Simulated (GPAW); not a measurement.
# Se on a S site in VS2 monolayer: the Se K absorption edge, part 2 of 3

What would an atomic-resolution core-loss or X-ray measurement see at and around this defect? System: Se on a S site in VS2 monolayer.

GPAW 26.7.0; X-ray absorption from dipole matrix elements to empty bands, plane-wave PAW PBE.

So far. Step 3 (The field without a hole): The mesh shows no gap, so the system is treated as a metal and the core electron is put at the Fermi level (neutral cell).

### 5. Spectrum with XCH, Se atom 8

The holes are 8.4 Å apart. In GPAW the data set carries the hole's charge, so charge=0 means a charged cell and charge=-1 a neutral one. The excited electron is kept in the cell, where it fills the lowest empty states and screens the hole. After the field has converged, empty bands are computed with the density fixed and the dipole matrix elements are summed.

The absorber has 3 V at 2.50 Å (pyramidal; the defect atom itself).

Contents of xas.py:

```python
import numpy as np
from ase import Atoms
from ase.parallel import parprint, paropen
from gpaw import GPAW, PW, FermiDirac, Mixer, MixerDif, setup_paths
from gpaw.test import gen
setup_paths.insert(0, '.')
gen('Se', name='fch1s', xcname='PBE', corehole=(1, 0, 1), write_xml=True)
from gpaw.mpi import world
world.barrier()

atoms = Atoms('V7SeS13',
    cell=[[-7.925, 2.74530053, 0],
     [1.585, -8.23590159, 0],
     [0, 0, 12.57]],
    scaled_positions=[[0.0038373, 0.0029943, 0.4989285],
     [0.4285711, 0.1428568, 0.498878],
     [0.8573517, 0.2855906, 0.4990148],
     [0.2858374, 0.4289038, 0.4990162],
     [0.7134424, 0.5675913, 0.4989283],
     [0.1425244, 0.7140765, 0.4990152],
     [0.5684336, 0.8579854, 0.4989283],
     [0.7619049, 0.8095235, 0.6321709],
     [0.1913617, 0.9527079, 0.6174575],
     [0.6187196, 0.0957956, 0.6174573],
     [0.0485054, 0.2391211, 0.6175438],
     [0.4756317, 0.3800664, 0.6174578],
     [0.9049004, 0.5229221, 0.6175432],
     [0.3323073, 0.6665287, 0.6175436],
     [0.7619036, 0.8095239, 0.3856765],
     [0.1909185, 0.9521451, 0.3807996],
     [0.6192832, 0.0959162, 0.3808002],
     [0.0476639, 0.2386533, 0.3808808],
     [0.4755109, 0.3805093, 0.3808002],
     [0.9052745, 0.5237644, 0.3808813],
     [0.3327762, 0.6661536, 0.38088]],
    pbc=True)
atoms.calc = calc = GPAW(legacy_gpaw=True, mode=PW(400, force_complex_dtype=True), xc='PBE', setups={7: 'fch1s'},
    kpts={'size': (2, 2, 1), 'gamma': True}, occupations=FermiDirac(0.1),
    charge=-1, mixer=Mixer(0.05, 8, 50), maxiter=150,
    convergence={'density': 0.0001, 'eigenstates': 1e-6}, txt='scf.txt')
energy = atoms.get_potential_energy() + calc.get_reference_energy()
ef = calc.get_fermi_level()
out = dict(energy=energy, fermi=ef, forces=atoms.get_forces().tolist())
parprint(f'all-electron energy {energy:.4f} eV, Fermi level {ef:.4f} eV')
ev = np.array([[calc.get_eigenvalues(k, s) for k in range(len(calc.get_ibz_k_points()))] for s in range(calc.get_number_of_spins())])
out['homo'], out['lumo'], out['counts'] = ev[ev < ef].max(), ev[ev > ef].min(), sorted(set((ev < ef).sum((0, 2)).tolist()))
out['filled'] = (ev[:, 0] < ef).sum(1).tolist()

from ase.units import Ha
from gpaw.xas import dipole_matrix_elements
nb = int(calc.get_number_of_electrons() / 2) + 249
top, nb = nb, nb + 8 + nb // 12
nscf = calc.fixed_density(kpts={'size': (3, 3, 1), 'gamma': True}, nbands=nb,
    convergence={'bands': top, 'eigenstates': 1e-5}, maxiter=60, txt='nscf.txt')
cell = atoms.cell.array
ops = [cell.T @ U.T @ np.linalg.inv(cell.T) for U in nscf.wfs.kd.symmetry.op_scc]
E = np.arange(-6, 28, 0.1)
fwhm = np.interp(E, [4, 25], [2.33, 3.5])
Y, X, zero, highest = 0, 0, 1e9, 1e9
for spin in range(nscf.get_number_of_spins()):
    wfs = nscf.wfs
    A = dipole_matrix_elements(wfs.setups[7])
    eps = np.zeros((wfs.kd.nibzkpts, nb))
    d = np.zeros((3, A.shape[1], wfs.kd.nibzkpts, nb), complex)
    for kpt in wfs.kpt_u:
        if kpt.s == spin and 7 in kpt.P_ani:
            eps[kpt.k] = kpt.eps_n * Ha
            d[:, :, kpt.k] = (kpt.weight * wfs.nspins / 2) ** 0.5 * np.inner(A, kpt.P_ani[7])
    world.sum(eps)
    world.sum(d)
    T = np.einsum('amkn,bmkn->abkn', d, d.conj()).real
    T = sum(np.einsum('ai,ijkn,bj->abkn', R, T, R) for R in ops) / len(ops)
    empty = eps > ef
    zero, highest = min(zero, eps[empty].min()), min(highest, eps[:, top - 1].min())
    lines = [(eps, T, empty)] if spin == 0 else lines + [(eps, T, empty)]
for eps, T, empty in lines:
    f = np.einsum('aakn->akn', T).reshape(3, -1)
    x = eps.ravel() - zero
    w = np.interp(x, E, fwhm) / 2.35482
    g = np.exp(-0.5 * ((E[:, None] - x) / w) ** 2) / (w * (2 * np.pi) ** 0.5)
    Y = Y + (f * empty.ravel()) @ g.T
    X = X + (f * ~empty.ravel()) @ g.T
out.update(E=E.round(2).tolist(), xas=Y.tolist(), xes=X.tolist(), zero=zero, valid=highest - zero, nk=len(eps), nb=nb)
for i in range(0, len(E), 10):
    parprint(f'{E[i]:7.2f}', *(f'{v:10.3e}' for v in Y[:, i]))
import json
with paropen('out.json', 'w') as f:
    json.dump(out, f)
```

Command:

```bash
OMP_NUM_THREADS=1 mpirun -n 4 gpaw python xas.py
```

Numbers of over 12 decimals in the logs are rounded to 6 here.

Log:

```text
Input parameters:
  charge: -1
  convergence: {density: 0.0001,
                eigenstates: 1e-06}
  kpts: {gamma: True,
         size: (2, 2, 1)}
  maxiter: 150
  mixer: {backend: pulay,
          beta: 0.05,
          method: separate,
          nmaxold: 8,
          weight: 50}
  mode: {ecut: 400.0,
         force_complex_dtype: True,
         name: pw}
  occupations: {fixmagmom: False,
                name: fermi-dirac,
                width: 0.1}
  setups: {7: fch1s}
  xc: PBE

Initialize ...

[... PAW data sets ...]

Reference energy: -375292.752823  # eV

Spin-paired calculation

[... convergence settings ...]
Symmetries present (total): 1
  [... symmetry matrices ...]

4 k-points: 2 x 2 x 1 Monkhorst-Pack grid + [1/4,1/4,0.000000]
4 k-points in the irreducible part of the Brillouin zone
       k-points in crystal coordinates                weights
   0:     0.00000000    0.00000000    0.00000000          1/4
   1:     0.00000000    0.50000000    0.00000000          1/4
   2:     0.50000000    0.00000000    0.00000000          1/4
   3:     0.50000000    0.50000000    0.00000000          1/4

Wave functions: Plane wave expansion
  Cutoff energy: 400.000 eV
  Number of coefficients (min, max): 13907, 13962
  Pulay-stress correction: 0.000000 eV/Ang^3 (de/decut=0.000000)
  Using FFTW library
  Wavefunction extrapolation:
    Improved wavefunction reuse through dual PAW basis

Occupation numbers: Fermi-Dirac:
  width: 0.1000  # eV

Eigensolver
   Davidson(niter=2)

Densities:
  Coarse grid: 40*40*60 grid
  Fine grid: 80*80*120 grid
  Total Charge: 0.000000

Density mixing:
  Method: separate
  Backend: pulay
  Linear mixing parameter: 0.05
  old densities: 8
  Width of damping distribution: 1.1
  Damping of long wavelength oscillations: 50

[... Hamiltonian set-up ...]
Number of atoms: 21
Number of atomic orbitals: 147
Number of bands in calculation: 110
Number of valence electrons: 176
Bands to converge: occupied

... initialized

Initializing position-dependent things.

Density initialized from atomic densities
Creating initial wave functions:
  110 bands from LCAO basis set

                S

           S      S       S
            VSe     V      V
              V S   S V
                      S
           S    V S     V S
             S      S

                      S

Atomic positions and initial magnetic moments

Positions:
   0 V     -0.025665   -0.014126    6.271531    ( 0.0000,  0.0000,  0.0000)
   1 V     -3.169998    0.000002    6.270896    ( 0.0000,  0.0000,  0.0000)
   2 V     -6.341851    0.001592    6.272616    ( 0.0000,  0.0000,  0.0000)
   3 V     -1.585449   -2.747700    6.272634    ( 0.0000,  0.0000,  0.0000)
   4 V     -4.754399   -2.716012    6.271529    ( 0.0000,  0.0000,  0.0000)
   5 V      0.002305   -5.489791    6.272621    ( 0.0000,  0.0000,  0.0000)
   6 V     -3.144929   -5.505762    6.271529    ( 0.0000,  0.0000,  0.0000)
[...]
18 S     -3.165317   -1.828417    4.786659    ( 0.0000,  0.0000,  0.0000)
  19 S     -6.344134   -1.828421    4.787678    ( 0.0000,  0.0000,  0.0000)
  20 S     -1.581398   -4.572805    4.787662    ( 0.0000,  0.0000,  0.0000)

Unit cell:
           periodic     x           y           z      points  spacing
  1. axis:    yes   -7.925000    2.745301    0.000000    40     0.1816
  2. axis:    yes    1.585000   -8.235902    0.000000    40     0.1816
  3. axis:    yes    0.000000    0.000000   12.570000    60     0.2095

  Lengths:   8.387032   8.387032  12.570000
  Angles:   90.000000  90.000000 120.000000

Effective grid spacing dv^(1/3) = 0.1998

iter:   1  -153.277435
iter:   2  -149.591102   -0.29  -1.17
iter:   3  -147.372291   -0.77  -1.25
iter:   4  -145.661335   -0.90  -1.32
iter:   5  -145.036180   -1.39  -1.42
iter:   6  -144.907555   -1.64  -1.55
iter:   7  -145.170481   -1.68  -1.68
iter:   8  -144.949999   -1.98  -1.82
iter:   9  -144.936447   -2.79  -2.17
iter:  10  -144.938922c  -2.68  -2.33
iter:  11  -144.908166c  -3.02  -2.37
iter:  12  -144.907326c  -3.17  -2.62
iter:  13  -144.905508c  -3.19  -2.63
iter:  14  -144.905405c  -3.33  -2.85
iter:  15  -144.902759c  -4.02  -2.86
iter:  16  -144.902188c  -4.11  -3.08
iter:  17  -144.902315c  -4.61  -3.43
iter:  18  -144.901817c  -4.95  -3.44
iter:  19  -144.901722c  -5.55  -3.67
iter:  20  -144.901700c  -5.34  -3.75
iter:  21  -144.901718c  -5.91  -3.86
iter:  22  -144.901773c  -5.97  -4.00c
iter:  23  -144.901738c  -6.09c -4.07c

Converged after 23 iterations.

Dipole moment: (18.712809, -21.291734, 0.128704) |e|*Ang

Energy contributions relative to reference atoms: (reference = -375292.752823)

Kinetic:        +84.792468
Potential:     -101.746875
External:        +0.000000
XC:            -129.084069
Entropy (-ST):   -0.501235
Local:           +1.387355
SIC:             +0.000000
--------------------------
Free energy:   -145.152356
Extrapolated:  -144.901738

Showing only first 2 kpts
 Kpt  Band  Eigenvalues  Occupancy
  0    86     -0.10807    1.67592
  0    87     -0.10806    1.67591
  0    88     -0.10439    1.66580
  0    89     -0.08979    1.62318

  1    86     -0.20352    1.86142
  1    87      0.16322    0.51092
  1    88      0.19098    0.41263
[...]
Fermi level: 0.05625

No gap
No difference between direct/indirect transitions

Forces in eV/Ang:
  0 V    -0.36236   -0.20817   -0.19830
  1 V     0.00002   -0.00000    0.07812
  2 V     0.04158    0.04285    0.01230
  3 V    -0.05774    0.01467    0.01204
  4 V     0.00099    0.41790   -0.19815
  5 V     0.01617   -0.05743    0.01213
  6 V     0.36140   -0.20983   -0.19819
[...]
18 S    -0.08918   -0.01538    0.01007
 19 S     0.08353   -0.00645   -0.01760
 20 S    -0.04735   -0.06919   -0.01753
Scalar-relativistic atomic PBE calculation for Se (Selenium, Z=34)
Core hole in 1s state (1s occupation: 1.0)
600 radial gridpoints.
|------------------------------------------------|
|------------------------------------------------|
[... the atom generator's iteration count ...]

Energy contributions:
-------------------------
Kinetic:    +1995.332652
XC:           -77.338929
Potential:  -3880.415820
-------------------------
Total:      -1962.422097

state      eigenvalue         ekin         rmax
-----------------------------------------------
1s^1.0 :  -474.645999   596.265971        0.029
2s^2.0 :   -62.888667   119.745014        0.161
2p^6.0 :   -56.461753   117.818727        0.128
3s^2.0 :    -8.979962    28.652734        0.489
3p^6.0 :    -6.776424    26.375695        0.482
3d^10.0:    -2.889029    21.572423        0.430
4s^2.0 :    -1.099374     4.413458        1.422
4p^4.0 :    -0.643622     3.138376        1.627
-----------------------------------------------
(units: Bohr and Hartree)

Generating PAW setup
Kinetic energy of the core from tauc = 1996.400626
Cutoffs:
rc(s)=1.600
rc(p)=1.900
rc(d)=1.600
rc(vbar)=1.440
rc(comp)=1.600
rc(nct)=1.900

Kinetic energy of the core states: 1973.952231
Charge: 1.0
Core electrons: 27.0
Valence electrons: 6.0
Pseudo-core charge: 0.683671
Shape function alpha=3.906
Pseudo-electron charge 7.110734
state    eigenvalue         norm
--------------------------------
4s(2) :    -1.099374     1.141074
*s    :    -0.099374
4p(4) :    -0.643622     1.036229
*p    :     0.356378
*d    :     0.000000
--------------------------------

Diagonalizing with gridspacing h=0.050

state   all-electron     PAW
-------------------------------
4s:      -1.099374    -1.100023
4p:      -0.643622    -0.644201
*d:                   -0.133486
*f:                   -0.018142
-------------------------------
all-electron energy -375437.6546 eV, Fermi level 0.0562 eV
[...]
25.00  9.073e-08  9.085e-08  7.206e-08
  26.00  7.541e-08  7.591e-08  6.667e-08
  27.00  5.699e-08  5.804e-08  5.366e-08
```

It took 7.4 min on 4 MPI ranks of Arm Neoverse V1, shared host; peak memory 0.75 GiB.

The Se K spectrum, Se atom 8, excited-electron core hole (neutral cell) (energy from the lowest empty level; intensity scaled to a mean of 1 over the first 20 eV):

```csv
E (eV),isotropic,ε ∥ x,ε ∥ z
-2.0,0.01,0.01,0.00
-1.0,0.08,0.11,0.02
0.0,0.44,0.56,0.19
1.0,1.32,1.59,0.77
2.0,1.90,2.14,1.43
3.0,1.42,1.46,1.35
4.0,0.62,0.57,0.72
5.0,0.23,0.15,0.39
6.0,0.31,0.13,0.68
7.0,0.60,0.32,1.17
8.0,0.88,0.66,1.33
9.0,1.02,0.98,1.08
10.0,1.08,1.19,0.87
11.0,1.23,1.35,0.98
12.0,1.36,1.44,1.18
13.0,1.32,1.32,1.31
14.0,1.16,1.11,1.27
15.0,1.02,1.01,1.06
16.0,0.93,0.97,0.86
17.0,0.89,0.92,0.83
18.0,0.89,0.87,0.92
19.0,0.95,0.89,1.08
20.0,1.09,1.01,1.24
21.0,1.25,1.21,1.32
22.0,1.33,1.37,1.25
23.0,1.29,1.40,1.08
```

Main maxima below 22 eV (height): 2.0 eV (1.90) and 12.2 eV (1.37). A K edge sees empty p states; the first features are Se p mixed into the empty d states of the V neighbours, and the broad ones above probably into the cations' higher empty bands.

The energy difference (zero at 12692 eV) isn't read as a photon energy: for so heavy an absorber the terms left out (the hole's spin, the functional's error) amount to tens of eV or more.

### 6. Reference energy of the cell

The absorbing element, whose data set is made anew, changes for the next run, so it gets a reference energy of its own.

Contents of scf.py:

```python
import numpy as np
from ase import Atoms
from ase.parallel import parprint, paropen
from gpaw import GPAW, PW, FermiDirac, Mixer, MixerDif, setup_paths
from gpaw.test import gen
setup_paths.insert(0, '.')
gen('V', name='nch1s', xcname='PBE', corehole=(1, 0, 0), write_xml=True)
from gpaw.mpi import world
world.barrier()

atoms = Atoms('V7SeS13',
    cell=[[-7.925, 2.74530053, 0],
     [1.585, -8.23590159, 0],
     [0, 0, 12.57]],
    scaled_positions=[[0.0038373, 0.0029943, 0.4989285],
     [0.4285711, 0.1428568, 0.498878],
     [0.8573517, 0.2855906, 0.4990148],
     [0.2858374, 0.4289038, 0.4990162],
     [0.7134424, 0.5675913, 0.4989283],
     [0.1425244, 0.7140765, 0.4990152],
     [0.5684336, 0.8579854, 0.4989283],
     [0.7619049, 0.8095235, 0.6321709],
     [0.1913617, 0.9527079, 0.6174575],
     [0.6187196, 0.0957956, 0.6174573],
     [0.0485054, 0.2391211, 0.6175438],
     [0.4756317, 0.3800664, 0.6174578],
     [0.9049004, 0.5229221, 0.6175432],
     [0.3323073, 0.6665287, 0.6175436],
     [0.7619036, 0.8095239, 0.3856765],
     [0.1909185, 0.9521451, 0.3807996],
     [0.6192832, 0.0959162, 0.3808002],
     [0.0476639, 0.2386533, 0.3808808],
     [0.4755109, 0.3805093, 0.3808002],
     [0.9052745, 0.5237644, 0.3808813],
     [0.3327762, 0.6661536, 0.38088]],
    pbc=True)
atoms.calc = calc = GPAW(legacy_gpaw=True, mode=PW(400, force_complex_dtype=True), xc='PBE', setups={0: 'nch1s'},
    kpts={'size': (2, 2, 1), 'gamma': True}, occupations=FermiDirac(0.1),
    charge=0, mixer=Mixer(0.05, 8, 50), maxiter=150,
    convergence={'density': 0.0001, 'eigenstates': 1e-6}, txt='scf.txt')
energy = atoms.get_potential_energy() + calc.get_reference_energy()
ef = calc.get_fermi_level()
out = dict(energy=energy, fermi=ef, forces=atoms.get_forces().tolist())
parprint(f'all-electron energy {energy:.4f} eV, Fermi level {ef:.4f} eV')
ev = np.array([[calc.get_eigenvalues(k, s) for k in range(len(calc.get_ibz_k_points()))] for s in range(calc.get_number_of_spins())])
out['homo'], out['lumo'], out['counts'] = ev[ev < ef].max(), ev[ev > ef].min(), sorted(set((ev < ef).sum((0, 2)).tolist()))
out['filled'] = (ev[:, 0] < ef).sum(1).tolist()
import json
with paropen('out.json', 'w') as f:
    json.dump(out, f)
```

Command:

```bash
OMP_NUM_THREADS=1 mpirun -n 4 gpaw python scf.py
```

Log:

```text
Input parameters:
  convergence: {density: 0.0001,
                eigenstates: 1e-06}
  kpts: {gamma: True,
         size: (2, 2, 1)}
  maxiter: 150
  mixer: {backend: pulay,
          beta: 0.05,
          method: separate,
          nmaxold: 8,
          weight: 50}
  mode: {ecut: 400.0,
         force_complex_dtype: True,
         name: pw}
  occupations: {fixmagmom: False,
                name: fermi-dirac,
[...]
4s(2) :    -0.172778     1.004028
3p(6) :    -1.618558     0.168453
4p(0) :    -0.053074     0.990430
3d(3) :    -0.189773     0.438318
*d    :     0.810227
--------------------------------

Diagonalizing with gridspacing h=0.050

state   all-electron     PAW
-------------------------------
3s:      -2.580628    -2.580982
3p:      -1.618558    -1.619440
3d:      -0.189773    -0.190347
*f:                    0.065664
-------------------------------
all-electron energy -388129.9357 eV, Fermi level -0.0607 eV
[key lines of the parts left out:]
Converged after 21 iterations.
Dipole moment: (18.878760, -21.141973, 0.030401) |e|*Ang
Free energy:   -134.129020
Fermi level: -0.06068
```

Run time: 78 s. Hardware: 4 MPI ranks; peak memory 0.51 GiB.

Reference energy: -388129.936 eV with the cores included.

[end of part 2 of 3]

[Banner, clock and machine lines of the logs are left out without a mark of their own.]

[Logs are printed without paths, hosts, clocks, repeated set-up lines and the standing remarks that a program may print on its own settings, such as how far it seeks lower states.]

[Hosts, paths, dates, database ids (printed as entryN), source tags and the programs' standing remarks are cut or masked in the printed files.]

[Lists of maxima count a maximum above −3 eV only where it reaches 4 % of the highest in the window and stands out from its surroundings by 2 % of it (1.5 % where it reaches 55 %); shoulders and weaker maxima are passed over, and of the rest the first, up to two pre-edge ones and the few strongest are named.]
